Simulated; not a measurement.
## Cr(110) / 4.5 Å / 3 layers V(110) / 5.5 Å / Cr(110) under bias

Does scattering inside the middle film matter for Cr(110) / 4.5 Å / 3 layers V(110) / 5.5 Å / Cr(110)?

Calculated with an electronic-structure code; plane-wave DFT, PBE, PAW files; density and current solved under bias between two reservoirs (Landauer), atoms on ideal sites; PAW set soft_1.

### Step 1. Starting point

The cell holds 27 atoms: 24 Cr and 3 V. Cell: a = 2.498 Å, b = 2.498 Å, c = 73.574 Å, α = 90.0°, β = 90.0°, γ = 109.5°. It derives from Cr and V. Regions: left lead, 12 atoms (12 Cr); right lead, 12 atoms (12 Cr); film, 3 atoms (3 V). Vacuum lies along c.

### Step 2. With a voltage probe of 100 meV

The density is solved on a 8×8 mesh with one point along the slab's normal, since vacuum closes the cell; the transmission takes a finer 16×16 mesh, because tunnelling weighs small parts of the zone. The current is taken at 300 K, and the energy step of 0.036 eV resolves that Fermi function; the density is filled with the wider smearing of 0.1 eV, which the coarser mesh needs. The outer part of each lead acts as a reservoir. The middle film gets a voltage probe: a level width of 0.1 eV and a Fermi level of its own, at which no net current enters it.

The input, input.yaml:

```yaml
crystal:
  lattice:
    - [1.44195, -2.0392252463, 0.0]
    - [1.44195, 2.0392252463, 0.0]
    - [0.0, 0.0, 73.5744790611]
  atoms:
    - { symbol: Cr, position: [0.0, 0.0, 0.0951416862] }
    - { symbol: Cr, position: [0.5, 0.5, 0.1228581617] }
    - { symbol: Cr, position: [0.0, 0.0, 0.1505746372] }
    - { symbol: Cr, position: [0.5, 0.5, 0.1782911127] }
    - { symbol: Cr, position: [0.0, 0.0, 0.2060075882] }
    - { symbol: Cr, position: [0.5, 0.5, 0.2337240637] }
    - { symbol: Cr, position: [0.0, 0.0, 0.2614405392] }
    - { symbol: Cr, position: [0.5, 0.5, 0.2891570147] }
    - { symbol: Cr, position: [0.0, 0.0, 0.3168734902] }
    - { symbol: Cr, position: [0.5, 0.5, 0.3445899657] }
    - { symbol: Cr, position: [0.0, 0.0, 0.3723064412] }
    - { symbol: Cr, position: [0.5, 0.5, 0.4000229167] }
    - { symbol: V, position: [0.0, 0.0, 0.4611854293] }
    - { symbol: V, position: [0.5, 0.5, 0.4932041653] }
    - { symbol: V, position: [0.0, 0.0, 0.5252229013] }
    - { symbol: Cr, position: [0.5, 0.5, 0.5999770833] }
    - { symbol: Cr, position: [0.0, 0.0, 0.6276935588] }
    - { symbol: Cr, position: [0.5, 0.5, 0.6554100343] }
    - { symbol: Cr, position: [0.0, 0.0, 0.6831265098] }
    - { symbol: Cr, position: [0.5, 0.5, 0.7108429853] }
    - { symbol: Cr, position: [0.0, 0.0, 0.7385594608] }
    - { symbol: Cr, position: [0.5, 0.5, 0.7662759363] }
    - { symbol: Cr, position: [0.0, 0.0, 0.7939924118] }
    - { symbol: Cr, position: [0.5, 0.5, 0.8217088873] }
    - { symbol: Cr, position: [0.0, 0.0, 0.8494253628] }
    - { symbol: Cr, position: [0.5, 0.5, 0.8771418383] }
    - { symbol: Cr, position: [0.0, 0.0, 0.9048583138] }
kpoints:
  mp_grid: { grid: [8, 8, 1] }
hamiltonian:
  xc: pbe
  pseudopotentials: { kind: paw, paw: { folder: soft_1 } }
scf:
  occupations: { method: fermi_dirac, width: 0.1 }
  max_iter: 80
output:
  current_voltage:
    leads: [[5, 7], [20, 22]]
    bias: [0.5]
    kmesh: [16, 16]
    de: 0.036
    electrode_ends: [11, 15]
    voltage_probe: { sites: [12, 14], broadening: 0.1 }
  write_potential: true
  write_density: true
  volumetric_format: npy
```

Started as:

```bash
> dft run input.yaml --threads 4 --pin off --max-ram 15360MiB --backend cpu --events-out ev --progress --plain --runs-dir out
```

Numbers of over 12 decimals in the logs are rounded to 6 here.

The program printed:

```text
Engine: dft, aarch64-unknown-linux-gnu
Pseudopotentials: kind: paw
Pseudopotential: Cr, paw, valence charge 14, recommended cutoff 420 eV (normal), soft_1/Cr.paw
Pseudopotential: V, paw, valence charge 13, recommended cutoff 420 eV (normal), soft_1/V.paw
Functional definition: PBE
  parameter kappa = 0.804
  parameter beta = 0.066725
  exchange = pbe_x(kappa = kappa, mu = beta*pi^2/3)
  correlation = pbe_c(beta = beta)
Crystal: 27 atoms, lattice volume = 432.686 Å³
Basis set: ecut = 420 eV, 8395 PW (Γ)
Bands: 225, of which v1, the nominal top of the filled ones, is band 188 counted from 1 (187 counted from 0)
Symmetry: 4 space group operations
Space group: Cmm2 (ITA 35), of the structure as read, at distance tolerance 7.6e-5 Å
k-points: 21 of 64
Non-local potential: Cr, projectors of the file, l = 0: 3, l = 1: 2, l = 2: 3, l = 3: 1
Non-local potential: V, projectors of the file, l = 0: 3, l = 1: 2, l = 2: 3, l = 3: 1
PAW form: soft (Blöchl's): semilocal exchange-correlation on the pseudo side does not see the compensation charge
PAW one-centre angular grid: Cr, 590 points (default); XC on 64 Gauss nodes
PAW one-centre angular grid: V, 590 points (default); XC on 64 Gauss nodes
Initial wavefunctions: pseudopotential atomic-orbital guess
Functional: x = pbe(κ = 0.804, μ = 0.219515), c = pbe(β = 0.066725)
SCF iter   1: F=—  HF=-89853.281909 eV  |F-HF|=—  |Δ(HF+E_count)|=         —  Δρ=2.81e-1  dr2=8.87e3  ethr=3.10e-3  ⟨swp⟩=8.6  Hψ=20881  notcnv=0
preconditioner: auto → LDOS  [metal: Δε(μ)=0.004 eV  Ē_g=4.115 eV  σ=0.100 eV  W_gap=0.01  n_scr=62 (ndim 8)  ℏωp=22.5 eV  f_vac=0.195  D(μ)=25.22/eV (n_scr^D=298)  β→1.0]
SCF iter   2: F=—  HF=-89940.874846 eV  |F-HF|=—  |Δ(HF+E_count)|=    8.76e1  Δρ=4.29e-1  dr2=1.47e3  ethr=3.10e-3  ⟨swp⟩=5.0  Hψ=49820  notcnv=0  defer=94
automatic band count: the SCF goes on with 262 bands, as 225 were too few: the levels above may hold too much charge
SCF iter   3: F=—  HF=-89818.976203 eV  |F-HF|=—  |Δ(HF+E_count)|=    1.22e2  Δρ=1.61e-1  dr2=1.69e2  ethr=3.10e-3  ⟨swp⟩=3.0  Hψ=14511  notcnv=0  defer=128
SCF iter   4: F=—  HF=-89800.633123 eV  |F-HF|=—  |Δ(HF+E_count)|=    1.83e1  Δρ=1.19e-1  dr2=7.47e2  ethr=3.10e-3  ⟨swp⟩=3.8  Hψ=14725  notcnv=0  defer=101  recentre
SCF iter   5: F=—  HF=-89796.502189 eV  |F-HF|=—  |Δ(HF+E_count)|=    4.13e0  Δρ=2.16e-2  dr2=3.31e1  ethr=3.10e-3  ⟨swp⟩=2.8  Hψ=10480  notcnv=0  defer=120
SCF iter   6: F=—  HF=-89796.317449 eV  |F-HF|=—  |Δ(HF+E_count)|=   1.85e-1  Δρ=8.06e-3  dr2=1.69e0  ethr=3.10e-3  ⟨swp⟩=2.5  Hψ=7511  notcnv=0  defer=123
SCF iter   7: F=—  HF=-89796.290013 eV  |F-HF|=—  |Δ(HF+E_count)|=   2.74e-2  Δρ=2.63e-3  dr2=1.26e0  ethr=4.51e-4  ⟨swp⟩=2.5  Hψ=8717  notcnv=0  defer=107
SCF iter   8: F=—  HF=-89796.287022 eV  |F-HF|=—  |Δ(HF+E_count)|=   2.99e-3  Δρ=1.15e-3  dr2=2.42e-1  ethr=3.35e-4  ⟨swp⟩=1.9  Hψ=5819  notcnv=0  defer=107
SCF iter   9: F=—  HF=-89796.286434 eV  |F-HF|=—  |Δ(HF+E_count)|=   5.88e-4  Δρ=4.36e-4  dr2=1.27e-2  ethr=6.45e-5  ⟨swp⟩=1.8  Hψ=5792  notcnv=0  defer=106
SCF iter  10: F=—  HF=-89796.286072 eV  |F-HF|=—  |Δ(HF+E_count)|=   3.62e-4  Δρ=1.12e-4  dr2=1.47e-4  ethr=3.38e-6  ⟨swp⟩=2.0  Hψ=7008  notcnv=0  defer=106
SCF iter  11: F=—  HF=-89796.286085 eV  |F-HF|=—  |Δ(HF+E_count)|=   1.38e-5  Δρ=5.81e-5  dr2=1.68e-4  ethr=3.91e-8  ⟨swp⟩=2.1  Hψ=7531  notcnv=0  defer=106
SCF iter  12: F=—  HF=-89796.286089 eV  |F-HF|=—  |Δ(HF+E_count)|=   4.00e-6  Δρ=2.26e-5  dr2=7.58e-6  ethr=3.91e-8  ⟨swp⟩=1.5  Hψ=5554  notcnv=0  defer=106
SCF iter  13: F=—  HF=-89796.285929 eV  |F-HF|=—  |Δ(HF+E_count)|=   1.61e-4  Δρ=8.80e-6  dr2=1.28e-6  ethr=2.02e-9  ⟨swp⟩=2.0  Hψ=7868  notcnv=0  defer=106
SCF iter  14: F=—  HF=-89796.285929 eV  |F-HF|=—  |Δ(HF+E_count)|=   6.42e-8  Δρ=5.72e-6  dr2=1.15e-6  ethr=3.40e-10  ⟨swp⟩=2.4  Hψ=8112  notcnv=0  defer=106
SCF iter  15: F=—  HF=-89796.285929 eV  |F-HF|=—  |Δ(HF+E_count)|=   1.24e-8  Δρ=1.62e-6  dr2=1.06e-7  ethr=3.07e-10  ⟨swp⟩=1.9  Hψ=5854  notcnv=0  defer=106
SCF iter  16: F=-89796.285929 eV  HF=-89796.285929 eV  |F-HF|=8.66e-9  |Δ(HF+E_count)|=   1.20e-8  Δρ=6.06e-7  dr2=1.05e-8  ethr=2.67e-11  ⟨swp⟩=10.3  Hψ=17356  notcnv=0
SCF 1 converged in 16 iterations: F = -89796.285929 eV  dr2 = 1.05e-8
  greatest PAW one-centre occupation: 1.000 electrons in one spin orbital (limit 2), on the Cr atom at site 8 (counted from 0), in its partial waves of l = 0
bias +0 V, iteration  1: dr2 3.39e-2 eV, mean Fermi level 12.8606 eV
bias +0 V, iteration  2: dr2 7.26e-3 eV, mean Fermi level 12.8673 eV
bias +0 V, iteration  3: dr2 5.84e-4 eV, mean Fermi level 12.8635 eV
bias +0 V, iteration  4: dr2 7.43e-5 eV, mean Fermi level 12.8638 eV
bias +0 V, iteration  5: dr2 8.47e-6 eV, mean Fermi level 12.8639 eV
bias +0 V, iteration  6: dr2 7.70e-7 eV, mean Fermi level 12.8640 eV
bias +0 V, iteration  7: dr2 1.10e-7 eV, mean Fermi level 12.8641 eV
bias +0 V, iteration  8: dr2 1.05e-8 eV, mean Fermi level 12.8641 eV
transmission: 335 of 3285 steps passed
transmission: 658 of 3285 steps passed
[...]
transmission: 3285 of 3285 steps passed
bias +0.5 V, iteration  1: dr2 8.87e2 eV, mean Fermi level 12.8376 eV
bias +0.5 V, iteration  2: dr2 1.57e2 eV, mean Fermi level 12.8673 eV
bias +0.5 V, iteration  3: dr2 7.92e0 eV, mean Fermi level 12.8430 eV
bias +0.5 V, iteration  4: dr2 2.04e-1 eV, mean Fermi level 12.8629 eV
bias +0.5 V, iteration  5: dr2 1.01e-2 eV, mean Fermi level 12.8620 eV
bias +0.5 V, iteration  6: dr2 1.85e-3 eV, mean Fermi level 12.8619 eV
bias +0.5 V, iteration  7: dr2 3.36e-4 eV, mean Fermi level 12.8618 eV
bias +0.5 V, iteration  8: dr2 3.28e-5 eV, mean Fermi level 12.8615 eV
bias +0.5 V, iteration  9: dr2 8.10e-6 eV, mean Fermi level 12.8616 eV
bias +0.5 V, iteration 10: dr2 1.40e-6 eV, mean Fermi level 12.8616 eV
bias +0.5 V, iteration 11: dr2 8.19e-8 eV, mean Fermi level 12.8616 eV
transmission: 335 of 3285 steps passed
transmission: 658 of 3285 steps passed
[...]
transmission: 3285 of 3285 steps passed
bias +0.5 V, iteration  1: dr2 1.06e1 eV, mean Fermi level 12.8742 eV
bias +0.5 V, iteration  2: dr2 1.31e0 eV, mean Fermi level 12.8770 eV
bias +0.5 V, iteration  3: dr2 5.33e-2 eV, mean Fermi level 12.8749 eV
bias +0.5 V, iteration  4: dr2 3.96e-3 eV, mean Fermi level 12.8762 eV
bias +0.5 V, iteration  5: dr2 1.91e-4 eV, mean Fermi level 12.8760 eV
bias +0.5 V, iteration  6: dr2 6.98e-5 eV, mean Fermi level 12.8760 eV
bias +0.5 V, iteration  7: dr2 1.70e-5 eV, mean Fermi level 12.8760 eV
bias +0.5 V, iteration  8: dr2 2.26e-6 eV, mean Fermi level 12.8759 eV
bias +0.5 V, iteration  9: dr2 1.95e-7 eV, mean Fermi level 12.8759 eV
bias +0.5 V, iteration 10: dr2 3.70e-8 eV, mean Fermi level 12.8759 eV
transmission: 335 of 3285 steps passed
transmission: 658 of 3285 steps passed
[...]
transmission: 3285 of 3285 steps passed
bias +0.5 V, iteration  1: dr2 1.38e0 eV, mean Fermi level 12.8714 eV
bias +0.5 V, iteration  2: dr2 1.69e-1 eV, mean Fermi level 12.8702 eV
bias +0.5 V, iteration  3: dr2 2.11e-3 eV, mean Fermi level 12.8711 eV
bias +0.5 V, iteration  4: dr2 3.16e-4 eV, mean Fermi level 12.8704 eV
bias +0.5 V, iteration  5: dr2 2.74e-5 eV, mean Fermi level 12.8705 eV
bias +0.5 V, iteration  6: dr2 1.62e-5 eV, mean Fermi level 12.8705 eV
bias +0.5 V, iteration  7: dr2 3.38e-6 eV, mean Fermi level 12.8705 eV
bias +0.5 V, iteration  8: dr2 1.30e-7 eV, mean Fermi level 12.8705 eV
bias +0.5 V, iteration  9: dr2 1.10e-8 eV, mean Fermi level 12.8705 eV
transmission: 335 of 3285 steps passed
transmission: 658 of 3285 steps passed
[...]
transmission: 3285 of 3285 steps passed
WARN: The output density's exchange-correlation potential varies sharply where the density is thin. Do not read a vacuum level from v_tot or v_xc, or from such a field of the output density. On a cell that repeats whose density bears no net charge and no dipole along the vacuum's axis use v_es (v_loc + v_h of the components); under efield.dipole_correction with no amplitude use v_es + v_field, which holds any externa [...]
SCF converged after 16 iterations
Free energy (F): -89796.285929 eV
Harris-Foulkes:  -89796.285929 eV  (|F-HF|=8.66e-9)
Internal energy: -89795.478232 eV  (E = F + TS)
E sigma→0 (E₀):  -89795.882080 eV
Entropy (-TS):   -0.807696 eV (-29.915 meV/atom)
Fermi energy:    12.859044 eV
--- Per-component energies (eV) ---
  E_band       = -6220.553926
  E_kinetic    = 8126.724683
  E_local      = -511497.832596  (includes V_loc(G=0)·N_el)
  E_nonlocal   = 1254.361443
  E_hartree    = 253484.522729
  E_xc         = -3121.037888
  E_vxc        = -3969.245462  (∫ρ·V_xc dr)
  E_paw        = -32616.989294  (= ΣΔE_a)
  E_vpaw       = -7103.578321  (= ΣTr[D̂ρ^β])
  E_aug_tail   = 0.024339  (compensation charges beyond the density's cutoff)
  E_ewald      = 194574.748353
  E_smearing   = -0.807696  (= −TS)
  E_closure    = 0.000000  (closes the sum)
  Σ components = -89796.285929   (vs F -89796.285929, Δ=0.00e0)
--- Band table (eV; the first three rows and the last of 21) ---
  k-point 0: bands = [... 184 lower, 12.2612, 12.3724, 12.4205, 12.4218, 12.4576, 12.5131, 12.7152, 12.7161, ... 70 higher]
  k-point 1: bands = [... 184 lower, 12.3113, 12.3151, 12.3398, 12.4183, 12.4517, 12.4985, 12.4990, 12.5954, ... 70 higher]
  k-point 2: bands = [... 184 lower, 11.9196, 12.1983, 12.3262, 12.3739, 12.5335, 13.2406, 13.2459, 13.2461, ... 70 higher]
  k-point 20: bands = [... 184 lower, 13.4440, 13.6193, 13.6194, 13.7654, 13.7655, 13.7786, 13.8247, 13.8270, ... 70 higher]
--- Current–voltage curve ---
  leads      : [5, 7] from 7.00 to 29.43 and [20, 22] from 44.14 to 66.57 Å, reservoirs outside 21.27 and 52.30
  electrodes : end at 29.43 and 44.14 Å
  density    : 503 bands, filled at a thermal energy of 1.000e-1 eV; current at 300 K
  bias (V)   current (A)   every other point   every other energy   edges, levels   drop (V)   electrons moved   misfit (meV)   iterations
        +0      0.0000e0            0.0000e0             0.0000e0        0.0000e0     +0.000            0.00e0           53.8   8
      +0.5     2.0490e-6           1.8517e-6            2.0469e-6       2.3224e-8     +0.472           9.15e-4           60.4   30
  At 0 V the conductance is 5.3864e-6 S, 9.1591e13 S/m².
```

Wall time 41 min (4 threads of Arm Neoverse V1, shared host); peak memory 7.2 GiB; 2.6 h of CPU time.

This run has no spin polarisation, although Cr and V can carry a moment.

This step gave:

- free energy: -89796.2859 eV
- energy at zero smearing: -89795.8821 eV
- Fermi energy: 12.86 eV
- conductance at 0 V: 9.16e13 S/m²
- conductance at 0 V per cell: 0.06952 G₀
- current at 0.5 V: 2.05e-6 A
- voltage drop at 0.5 V: 0.4719 V
- cell area: 5.881 Å²
- I/V at the lowest positive bias, per cell: 0.05289 G₀

Cell area 5.881 Å². Table of current through one cell, I by bias:

```
bias (V)  current through one cell, I (μA)
   0.000                                 0
   0.500                              2.05
```

Curves for up to five of the biases; the window between the two Fermi levels is ±V/2. Table of transmission per spin, zone mean by energy, zero at the mean Fermi level; read off at these points:

```
energy (eV)     0 V    0.5 V
     -0.540       -   0.0167
     -0.504       -   0.0129
     -0.468       -   0.0132
     -0.432       -   0.0129
     -0.396       -   0.0143
     -0.360       -   0.0132
     -0.324       -   0.0122
     -0.288  0.0153   0.0104
     -0.252  0.0143  0.00935
     -0.216  0.0138  0.00831
     -0.180  0.0127  0.00772
     -0.144  0.0116  0.00726
     -0.108  0.0126  0.00797
     -0.072  0.0120  0.00804
     -0.036  0.0189  0.00776
      0.000  0.0180  0.00765
      0.036  0.0171  0.00732
      0.072  0.0155  0.00717
      0.108  0.0140  0.00680
      0.144  0.0124  0.00580
      0.180  0.0110  0.00751
      0.216  0.0102  0.00923
      0.252  0.0104  0.00858
      0.288  0.0108  0.00966
      0.324       -   0.0101
      0.360       -  0.00824
      0.396       -  0.00730
      0.432       -  0.00667
      0.468       -  0.00551
      0.504       -  0.00551
      0.540       -  0.00522
```

The open channels of the leads at 0 V, zone mean by energy, zero at the Fermi level:

```
energy (eV)  channels left  channels right
     -0.288          0.875           0.875
     -0.252          0.797           0.797
     -0.216          0.797           0.797
     -0.180          0.781           0.781
     -0.144          0.797           0.797
     -0.108          0.719           0.734
     -0.072          0.672           0.688
     -0.036          0.812           0.812
      0.000          0.844           0.844
      0.036          0.891           0.891
      0.072          0.883           0.883
      0.108          0.891           0.891
      0.144          0.883           0.883
      0.180          0.977           0.977
      0.216          0.961           0.961
      0.252          0.977           0.977
      0.288           1.09            1.09
```

Hartree potential energy less that at 0 V, planar mean, 0.5 V against z:

```
z (Å)  Hartree potential energy less that at 0 V, planar mean, 0.5 V (eV)
  0.0                                                             0.00458
  2.5                                                               0.128
  5.0                                                               0.242
  7.5                                                               0.257
 10.0                                                               0.256
 12.5                                                               0.254
 15.0                                                               0.252
 17.5                                                               0.248
 20.0                                                               0.242
 22.5                                                               0.241
 25.0                                                               0.234
 27.5                                                               0.229
 30.0                                                               0.214
 32.5                                                              0.0741
 35.0                                                             -7.2e-4
 37.5                                                             -0.0260
 40.0                                                             -0.0798
 42.5                                                              -0.172
 45.0                                                              -0.228
 47.5                                                              -0.228
 50.0                                                              -0.230
 52.5                                                              -0.232
 55.0                                                              -0.232
 57.5                                                              -0.235
 60.0                                                              -0.240
 62.5                                                              -0.243
 65.0                                                              -0.243
 67.5                                                              -0.247
 70.0                                                              -0.171
 72.5                                                             -0.0485
```

The biased cycles converged, and the potential of a lead differs from one period to the next by at most 60 meV, more than the few hundredths of an eV wanted.

By hand: at 0.5 V the transmission averages 0.00758 per spin between −V/2 and V/2, so I ≈ G0 T V = 7.748×10⁻⁵ S × 0.00758 × 0.5 V = 2.9e-7 A, against 2.0e-6 A from the program's sum. The listed transmission is the coherent part alone; the rest of the current passes by way of the voltage probe.

(Part 1 of 2 ends here.)

[Logs are printed without paths, hosts, clocks, repeated set-up lines and the standing remarks that a program may print on its own settings, such as how far it seeks lower states.]

[Hosts, paths, dates, database ids (printed as entryN), source tags and the programs' standing remarks are cut or masked in the printed files.]
